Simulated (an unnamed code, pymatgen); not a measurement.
**YTl2Ge2: calculated diffraction lines**

Space group I4/mmm (no. 139), a = 4.1926 Å, c = 14.3553 Å.

```csv
site,atom,x,y,z
4d,Tl,0,1/2,1/4
2a,Y,0,0,0
4e,Ge,0,0,0.4156
```

A made-up structure: cell and coordinates come from a PBEsol relaxation of a made-up starting structure.

Q: Which lines appear with neutrons of λ = 1.494 Å between 5° and 80°, and how strong are they (lines of intensity 1 or more; isotropic B of 0.14 Å² (Tl), 0.21 Å² (Y) and 0.25 Å² (Ge))?

```csv
2θ (°),d (Å),I,hkl
21.394,4.0245,7.8,101
24.027,3.5888,10.7,004
27.406,3.1534,7.7,103
29.189,2.9646,2.2,110
31.640,2.7401,100.0,112
36.386,2.3925,11.9,006
36.763,2.3689,33.4,105
38.152,2.2856,21.5,114
41.752,2.0963,46.7,200
47.308,1.8619,3.5,116
47.380,1.8592,3.4,211
47.845,1.8422,19.4,107
48.747,1.8101,11.6,204
49.201,1.7944,3.2,008
50.668,1.7457,5.0,213
56.559,1.5767,21.8,206
56.828,1.5699,30.8,215
58.236,1.5351,9.0,118
60.142,1.4908,1.3,109
60.523,1.4823,24.7,220
64.965,1.3910,1.0,301
65.343,1.3838,23.2,217
66.082,1.3700,7.1,224
66.457,1.3632,8.1,208
67.676,1.3415,1.6,303
69.914,1.3038,51.0,312
70.643,1.2920,26.9,1 1 10
72.715,1.2601,14.9,226
72.950,1.2566,10.5,305
73.667,1.2461,1.0,1 0 11
73.832,1.2437,14.5,314
75.884,1.2149,1.9,219
77.282,1.1963,8.7,0 0 12
```

The strongest lines are 112 at 31.64°, 312 at 69.91° and 200 at 41.75°. These are simulated lines (pymatgen; kinematic powder neutron diffraction, constant wavelength, bound coherent scattering lengths of natural elements, Lorentz factor 1/(sin² θ cos θ), nuclear scattering alone).

Intensity goes as |F|² × multiplicity × Lorentz factor, with F = Σ b exp(−B s²) × Σ exp 2πi(hx + ky + lz) over the elements, s = sin θ/λ (b in fm):

| hkl | s (Å⁻¹) | Tl: b·T × phase sum | Y: b·T × phase sum | Ge: b·T × phase sum | abs F | m | L | I |
| --- | --- | --- | --- | --- | --- | --- | --- | --- |
| 112 | 0.182 | 8.74 × (4.00) | 7.70 × (2.00) | 8.12 × (1.95) | 66.2 | 8 | 14.0 | 100.0 |
| 211 | 0.269 | 8.69 × (0.00) | 7.63 × (2.00) | 8.04 × (-3.45) | 12.5 | 16 | 6.8 | 3.4 |
| 101 | 0.124 | 8.76 × (0.00) | 7.72 × (2.00) | 8.15 × (-3.45) | 12.7 | 8 | 29.5 | 7.8 |

For 112, |F| is 80 % of what all atoms in phase would give; for 211 it is 15 %.

Run times and hardware (YTl2Ge2), all on 4 threads of Intel Xeon Platinum 8375C at 2.90GHz (Ice Lake), shared host:

| program | run | level | atoms | k-mesh | cutoff | wall time |
| --- | --- | --- | --- | --- | --- | --- |
| pymatgen | neutron powder pattern | – | – | – | – | 1.6 s |
| unnamed code | cell relaxation | PBEsol | 5 | 8×8×8 | 420 eV | 40 s |

[Logs are printed without paths, hosts, clocks, repeated set-up lines and the standing remarks that a program may print on its own settings, such as how far it seeks lower states.]

[A formula made up here can match a known compound.]
